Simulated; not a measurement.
## Mg(0001) + 1 ML S (hollow) / vacuum / Mg(0001) under bias

Aim: the current through Mg(0001) + 1 ML S (hollow) / vacuum / Mg(0001) against voltage, with the density solved under bias.

Main program and level: unnamed code; plane-wave DFT, PBE, PAW files; relaxation of a short slab with its outermost layers held, in the first sound run; inputs show where later runs differ.

### Step 1. Set-up

The cell holds 9 atoms: 8 Mg and 1 S. Cell: a = 3.209 Å, b = 3.209 Å, c = 37.004 Å, α = 90.0°, β = 90.0°, γ = 120.0°. It derives from Mg. Vacuum lies along c.

### Step 2. Relaxation of a short slab

The distances at the junction aren't known in advance. A short slab of four layers a side finds them cheaply; its lowest layers are held, and so are the top ones, which fixes the distance between the electrodes.

 

input.yaml reads:

```yaml
crystal:
  lattice:
    - [3.20927, 0.0, 0.0]
    - [-1.604635, 2.7793093476, 0.0]
    - [0.0, 0.0, 37.003999238]
  atoms:
    - { symbol: Mg, position: [0.3333333333, 0.6666666667, 0.1621446364] }
    - { symbol: Mg, position: [0.0, 0.0, 0.2325468916] }
    - { symbol: Mg, position: [0.3333333333, 0.6666666667, 0.3029491469] }
    - { symbol: Mg, position: [0.0, 0.0, 0.3733514021] }
    - { symbol: S, position: [0.3333333333, 0.6666666667, 0.4239678024] }
    - { symbol: Mg, position: [0.0, 0.0, 0.5455762797] }
    - { symbol: Mg, position: [0.3333333333, 0.6666666667, 0.615978535] }
    - { symbol: Mg, position: [0.0, 0.0, 0.6863807902] }
    - { symbol: Mg, position: [0.3333333333, 0.6666666667, 0.7567830455] }
kpoints:
  mp_grid: { grid: [9, 9, 1] }
hamiltonian:
  xc: pbe
scf:
  occupations: { method: fermi_dirac, width: 0.1 }
relax:
  f_tol: 0.03
  max_steps: 80
  constraints: [{ sites: [0, 1, 8, 7] }]
output:
  write_potential: true
  write_density: true
  volumetric_format: npy
```

Run with:

```sh
$ dft run input.yaml --threads 8 --pin off --max-ram 14336MiB --backend cpu --events-out ev --progress --plain --runs-dir out
```

Numbers of over 12 decimals in the logs are rounded to 6 here.

What it wrote:

```text
Engine: dft, aarch64-unknown-linux-gnu
Pseudopotentials: kind: paw
Pseudopotential: Mg, paw, valence charge 10, recommended cutoff 420 eV (normal), Mg.paw
Pseudopotential: S, paw, valence charge 6, recommended cutoff 420 eV (normal), S.paw
Functional definition: PBE
  parameter kappa = 0.804
  parameter beta = 0.066725
  exchange = pbe_x(kappa = kappa, mu = beta*pi^2/3)
  correlation = pbe_c(beta = beta)
Crystal: 9 atoms, lattice volume = 330.059 Å³
Basis set: ecut = 420 eV, 6555 PW (Γ), exchange–correlation on 48×48×500 points (8 copies of the dense FFT grid, shifted against one another)
Bands: 52, of which v1, the nominal top of the filled ones, is band 43 counted from 1 (42 counted from 0)
Symmetry: 6 space group operations
Space group: P3m1 (ITA 156), of the structure as read, at distance tolerance 6.9e-5 Å
k-points: 12 of 81 (time reversal used)
Non-local potential: Mg, projectors of the file, l = 0: 3, l = 1: 2, l = 2: 1
Non-local potential: S, projectors of the file, l = 0: 2, l = 1: 2, l = 2: 2
PAW form: soft (Blöchl's): semilocal exchange-correlation on the pseudo side does not see the compensation charge
PAW one-centre angular grid: Mg, 110 points (default); XC on 64 Gauss nodes
PAW one-centre angular grid: S, 110 points (default); XC on 64 Gauss nodes
Initial density: superposition of atomic densities (neutral atoms: chi_scale 0, normalization atom), corrected by the library's trained network
Initial wavefunctions: pseudopotential atomic-orbital guess
Functional: x = pbe(κ = 0.804, μ = 0.219515), c = pbe(β = 0.066725)
SCF iter   1: F=—  HF=-16292.093101 eV  |F-HF|=—  |Δ(HF+E_count)|=         —  Δρ=6.56e-3  dr2=2.28e1  ethr=1.77e-3  ⟨swp⟩=13.1  Hψ=3024  notcnv=0  defer=4
preconditioner: auto → LDOS  [metal: Δε(μ)=0.003 eV  Ē_g=4.738 eV  σ=0.100 eV  W_gap=0.01  n_scr=24 (ndim 8)  ℏωp=9.1 eV  f_vac=0.323  D(μ)=4.58/eV (n_scr^D=18)  β→1.0]
SCF iter   2: F=—  HF=-16291.858854 eV  |F-HF|=—  |Δ(HF+E_count)|=   2.34e-1  Δρ=1.50e-3  dr2=1.89e-1  ethr=1.77e-3  ⟨swp⟩=1.8  Hψ=746  notcnv=0  defer=3
SCF iter   3: F=—  HF=-16291.854404 eV  |F-HF|=—  |Δ(HF+E_count)|=   4.45e-3  Δρ=3.95e-4  dr2=1.18e-2  ethr=2.20e-4  ⟨swp⟩=1.6  Hψ=647  notcnv=0  defer=3
SCF iter   4: F=—  HF=-16291.853846 eV  |F-HF|=—  |Δ(HF+E_count)|=   5.57e-4  Δρ=1.67e-4  dr2=3.28e-4  ethr=1.37e-5  ⟨swp⟩=2.0  Hψ=762  notcnv=0  defer=3
SCF iter   5: F=—  HF=-16291.853810 eV  |F-HF|=—  |Δ(HF+E_count)|=   3.69e-5  Δρ=5.89e-5  dr2=6.10e-5  ethr=3.81e-7  ⟨swp⟩=2.2  Hψ=776  notcnv=0  defer=3
SCF iter   6: F=-16291.853803 eV  HF=-16291.853805 eV  |F-HF|=2.88e-6  |Δ(HF+E_count)|=   4.06e-6  Δρ=1.49e-5  dr2=4.58e-6  ethr=2.62e-8  ⟨swp⟩=12.0  Hψ=5061  notcnv=0
SCF 1 converged in 6 iterations: F = -16291.853803 eV  dr2 = 4.58e-6
  greatest PAW one-centre occupation: 1.000 electrons in one spin orbital (limit 2), on the Mg atom at site 2 (counted from 0), in its partial waves of l = 0
relax step   1: F+E_penalty+E_count = -16291.85380260 eV  Δ(F+E_penalty+E_count) = +0.000e0 eV  max|allowed force component| = 1.253e0 eV/Å  Δτ_max = 0.0000 Å  (6 SCF iters, dr2 threshold 2.25e-5 eV, accepted)
Initial density: handed on by an earlier stage of this run
Initial wavefunctions: those handed on with the density
iter 1 solved again at ethr=2.67e-3 eV; its pass at ethr=3.10e-3 eV (dr2=2.29e0 eV) is discarded
SCF iter   1: F=—  HF=-16292.130751 eV  |F-HF|=—  |Δ(HF+E_count)|=         —  Δρ=6.39e-3  dr2=2.34e0  ethr=2.67e-3  ⟨swp⟩=1.0  Hψ=2108  notcnv=0
preconditioner: auto → LDOS  [metal: Δε(μ)=0.010 eV  Ē_g=4.802 eV  σ=0.100 eV  W_gap=0.03  n_scr=24 (ndim 8)  ℏωp=9.1 eV  f_vac=0.327  D(μ)=6.04/eV (n_scr^D=20)  β→1.0]
SCF iter   2: F=—  HF=-16292.073014 eV  |F-HF|=—  |Δ(HF+E_count)|=   5.77e-2  Δρ=2.18e-3  dr2=5.72e-2  ethr=2.67e-3  ⟨swp⟩=2.0  Hψ=766  notcnv=0
SCF iter   3: F=—  HF=-16292.071026 eV  |F-HF|=—  |Δ(HF+E_count)|=   1.99e-3  Δρ=1.61e-3  dr2=2.76e-2  ethr=6.65e-5  ⟨swp⟩=2.6  Hψ=883  notcnv=0  defer=5
SCF iter   4: F=—  HF=-16292.065521 eV  |F-HF|=—  |Δ(HF+E_count)|=   5.50e-3  Δρ=1.44e-4  dr2=3.66e-4  ethr=3.21e-5  ⟨swp⟩=2.0  Hψ=773  notcnv=0  defer=5
SCF iter   5: F=-16292.065556 eV  HF=-16292.065561 eV  |F-HF|=5.10e-6  |Δ(HF+E_count)|=   3.94e-5  Δρ=2.41e-5  dr2=8.26e-6  ethr=1.14e-7  ⟨swp⟩=10.5  Hψ=4626  notcnv=0
SCF 2 converged in 5 iterations: F = -16292.065556 eV  dr2 = 8.26e-6
  greatest PAW one-centre occupation: 1.000 electrons in one spin orbital (limit 2), on the Mg atom at site 3 (counted from 0), in its partial waves of l = 0
relax step   2: F+E_penalty+E_count = -16292.06555574 eV  Δ(F+E_penalty+E_count) = -2.118e-1 eV  max|allowed force component| = 5.687e-1 eV/Å  Δτ_max = 0.1402 Å  (5 SCF iters, dr2 threshold 9.81e-5 eV, accepted)
iter 1 solved again at ethr=3.91e-4 eV; its pass at ethr=3.10e-3 eV (dr2=3.36e-1 eV) is discarded
SCF iter   1: F=—  HF=-16292.108688 eV  |F-HF|=—  |Δ(HF+E_count)|=         —  Δρ=3.05e-3  dr2=3.89e-1  ethr=3.91e-4  ⟨swp⟩=1.0  Hψ=1924  notcnv=0  defer=5
eigensolver tolerance schedule calibrated: the retry pair's looser diagonalisation under-reported the residual by θ = 0.14 (0.15/decade); ethr = c·dr2/N_el runs at the constant in force after the calibration composes with the one it found (an armed cap, an earlier calibration), c = 4.4e-2
preconditioner: auto → LDOS  [metal: Δε(μ)=0.027 eV  Ē_g=4.777 eV  σ=0.100 eV  W_gap=0.07  n_scr=24 (ndim 8)  ℏωp=9.1 eV  f_vac=0.327  D(μ)=5.93/eV (n_scr^D=20)  β→1.0]
SCF iter   2: F=—  HF=-16292.097292 eV  |F-HF|=—  |Δ(HF+E_count)|=   1.14e-2  Δρ=7.33e-4  dr2=6.73e-3  ethr=1.99e-4  ⟨swp⟩=2.0  Hψ=696  notcnv=0  defer=5
SCF iter   3: F=—  HF=-16292.097378 eV  |F-HF|=—  |Δ(HF+E_count)|=   8.69e-5  Δρ=5.54e-4  dr2=2.82e-3  ethr=3.45e-6  ⟨swp⟩=2.8  Hψ=880  notcnv=0  defer=5
SCF iter   4: F=—  HF=-16292.096783 eV  |F-HF|=—  |Δ(HF+E_count)|=   5.96e-4  Δρ=6.14e-5  dr2=4.81e-5  ethr=1.44e-6  ⟨swp⟩=2.7  Hψ=790  notcnv=0  defer=5
SCF iter   5: F=-16292.096787 eV  HF=-16292.096789 eV  |F-HF|=1.49e-6  |Δ(HF+E_count)|=   6.03e-6  Δρ=1.62e-5  dr2=3.13e-6  ethr=1.04e-8  ⟨swp⟩=11.0  Hψ=4963  notcnv=0
SCF 3 converged in 5 iterations: F = -16292.096787 eV  dr2 = 3.13e-6
relax step   3: F+E_penalty+E_count = -16292.09678737 eV  Δ(F+E_penalty+E_count) = -3.123e-2 eV  max|allowed force component| = 1.761e-1 eV/Å  Δτ_max = 0.0669 Å  (5 SCF iters, dr2 threshold 2.02e-5 eV, accepted)
[...]
relax step   4: F+E_penalty+E_count = -16292.09989720 eV  Δ(F+E_penalty+E_count) = -3.110e-3 eV  max|allowed force component| = 2.544e-2 eV/Å  Δτ_max = 0.0433 Å  (5 SCF iters, dr2 threshold 2.97e-6 eV, accepted)
iter 1 solved again at ethr=2.53e-9 eV; its pass at ethr=3.10e-3 eV (dr2=2.18e-6 eV) is discarded
SCF iter   1: F=—  HF=-16292.099898 eV  |F-HF|=—  |Δ(HF+E_count)|=         —  Δρ=1.07e-5  dr2=2.17e-6  ethr=2.53e-9  ⟨swp⟩=1.0  Hψ=1536  notcnv=0  defer=5
preconditioner: auto → LDOS  [metal: Δε(μ)=0.080 eV  Ē_g=4.759 eV  σ=0.100 eV  W_gap=0.20  n_scr=24 (ndim 8)  ℏωp=9.1 eV  f_vac=0.330  D(μ)=5.79/eV (n_scr^D=20)  β→1.0]
SCF iter   2: F=—  HF=-16292.099899 eV  |F-HF|=—  |Δ(HF+E_count)|=   1.27e-6  Δρ=7.64e-6  dr2=7.08e-7  ethr=2.52e-9  ⟨swp⟩=2.0  Hψ=760  notcnv=0  defer=5
SCF iter   3: F=—  HF=-16292.099899 eV  |F-HF|=—  |Δ(HF+E_count)|=   6.86e-8  Δρ=2.77e-6  dr2=1.28e-7  ethr=8.23e-10  ⟨swp⟩=2.0  Hψ=751  notcnv=0  defer=5
SCF iter   4: F=-16292.099899 eV  HF=-16292.099899 eV  |F-HF|=1.59e-8  |Δ(HF+E_count)|=   6.97e-9  Δρ=1.29e-6  dr2=2.02e-8  ethr=1.16e-10  ⟨swp⟩=8.4  Hψ=3518  notcnv=0
SCF 5 converged in 4 iterations: F = -16292.099899 eV  dr2 = 2.02e-8
relax step   5: F+E_penalty+E_count = -16292.09989894 eV  Δ(F+E_penalty+E_count) = -1.737e-6 eV  max|allowed force component| = 2.547e-2 eV/Å  Δτ_max = 0.0000 Å  (4 SCF iters, accepted)
NSCF: frozen V_eff on 12 k-points
the band table was solved once a step of the walk had ended and its energy, with any forces and stress, was formed, with the checks that follow a solve (3003 applications of the Hamiltonian). They found nothing against the state; the energy, forces and stress were not computed again (output.eigenvalues in the input reference)
WARN: The output density's exchange-correlation potential varies sharply where the density is thin. Do not read a vacuum level from v_tot or v_xc, or from such a field of the output density. On a cell that repeats whose density bears no net charge and no dipole along the vacuum's axis use v_es (v_loc + v_h of the components); under efield.dipole_correction with no amplitude use v_es + v_field, which holds any externa [...]
SCF converged after 4 iterations
Free energy (F): -16292.099899 eV
Harris-Foulkes:  -16292.099899 eV  (|F-HF|=1.59e-8)
Internal energy: -16291.920829 eV  (E = F + TS)
E sigma→0 (E₀):  -16292.010364 eV
Entropy (-TS):   -0.179070 eV (-19.897 meV/atom)
Fermi energy:    2.017881 eV
--- Per-component energies (eV) ---
  E_band       = -3168.805771
  E_kinetic    = 704.452725
  E_local      = -59088.388643  (includes V_loc(G=0)·N_el)
  E_nonlocal   = 794.646856
  E_hartree    = 27515.611892
  E_xc         = -322.792962
  E_vxc        = -378.443470  (∫ρ·V_xc dr)
  E_paw        = -2941.014388  (= ΣΔE_a)
  E_vpaw       = -232.287053  (= ΣTr[D̂ρ^β])
  E_aug_tail   = -0.000027  (compensation charges beyond the density's cutoff)
  E_ewald      = 17045.563718
  E_smearing   = -0.179070  (= −TS)
  E_closure    = -0.000000  (closes the sum)
  Σ components = -16292.099899   (vs F -16292.099899, Δ=0.00e0)
--- Forces (eV/Å), atoms counted from 1 ---
  atom   1  Mg     0.00000000     0.00000000    -0.00156824
  atom   2  Mg    -0.00000000    -0.00000000     0.07179275
  atom   3  Mg     0.00000000     0.00000000    -0.02546547
  atom   4  Mg     0.00000000     0.00000000    -0.00559489
  atom   5  S     -0.00000000    -0.00000000     0.02173256
  atom   6  Mg    -0.00000000    -0.00000000     0.00326848
  atom   7  Mg     0.00000000     0.00000000    -0.00008111
  atom   8  Mg     0.00000000    -0.00000000    -0.10489889
  atom   9  Mg     0.00000000     0.00000000     0.04076471
  max |Σ_I F_I| component: 5.01e-5 eV/Å
--- Band table (eV; the first three rows and the last of 12) ---
  k-point 0: bands = [... 39 lower, -1.1182, -0.7191, 0.6217, 1.1029, 2.8578, 2.8578, 2.9576, 3.3664, ... 5 higher]
  k-point 1: bands = [... 39 lower, -0.9106, -0.4843, 0.8241, 1.3245, 1.9726, 2.6630, 3.1884, 3.5853, ... 5 higher]
  k-point 2: bands = [... 39 lower, -0.3071, 0.1778, 0.2460, 1.4699, 1.9914, 2.2292, 3.8111, 4.2195, ... 5 higher]
  k-point 11: bands = [... 39 lower, 1.7934, 1.7987, 1.8098, 2.4019, 2.4399, 2.4452, 2.4698, 2.6758, ... 5 higher]
--- Relaxed structure (5 steps of the walk, 5 accepted, 0 SCFs on fresh bases) ---
  F+E_penalty+E_count = -16292.09989894 eV   max|allowed force component| = 2.547e-2 eV/Å
  atoms:
    - { symbol: Mg, position: [0.333333, 0.666667, 0.1621446364] }
    - { symbol: Mg, position: [0.0, -3.083952846216892e-17, 0.232547] }
    - { symbol: Mg, position: [0.333333, 0.666667, 0.303894] }
    - { symbol: Mg, position: [3.447471314665913e-18, -3.083952846216892e-17, 0.377391] }
    - { symbol: S, position: [0.333333, 0.666667, 0.418559] }
    - { symbol: Mg, position: [-3.0642722642363786e-18, -3.083952846216892e-17, 0.541986] }
    - { symbol: Mg, position: [0.333333, 0.666667, 0.615339] }
    - { symbol: Mg, position: [0.0, -3.083952846216892e-17, 0.6863807902] }
    - { symbol: Mg, position: [0.333333, 0.666667, 0.756783] }
```

Run time: 9.9 s. Hardware: 8 threads of Arm Neoverse V2, shared host; peak memory 0.97 GiB.

Step by step:

```csv
step,energy less that of the first step (eV),largest force component (eV/Å)
1,0.0000,1.2528
2,-0.2118,0.5687
3,-0.2430,0.1761
4,-0.2461,0.0254
5,-0.2461,0.0255
```

The run keeps the 6 symmetry operations that it works with, so distortions that break them were not tested.

The atoms that moved most (Å):

```csv
atom,dx,dy,dz,length
S5,0.000,0.000,-0.200,0.200
Mg4,0.000,0.000,0.149,0.149
Mg6,0.000,0.000,-0.133,0.133
Mg3,0.000,0.000,0.035,0.035
Mg7,0.000,0.000,-0.024,0.024
```

This step gave:

* free energy: -16292.0999 eV
* energy at zero smearing: -16292.0104 eV
* Fermi energy: 2.018 eV

The largest force component on a free atom ends at 0.025 eV/Å, under the tolerance of 0.03, after 5 steps.

[end of part 1 of 2]

[Logs are printed without paths, hosts, clocks, repeated set-up lines and the standing remarks that a program may print on its own settings, such as how far it seeks lower states.]

[Hosts, paths, dates, database ids (printed as entryN), source tags and the programs' standing remarks are cut or masked in the printed files.]
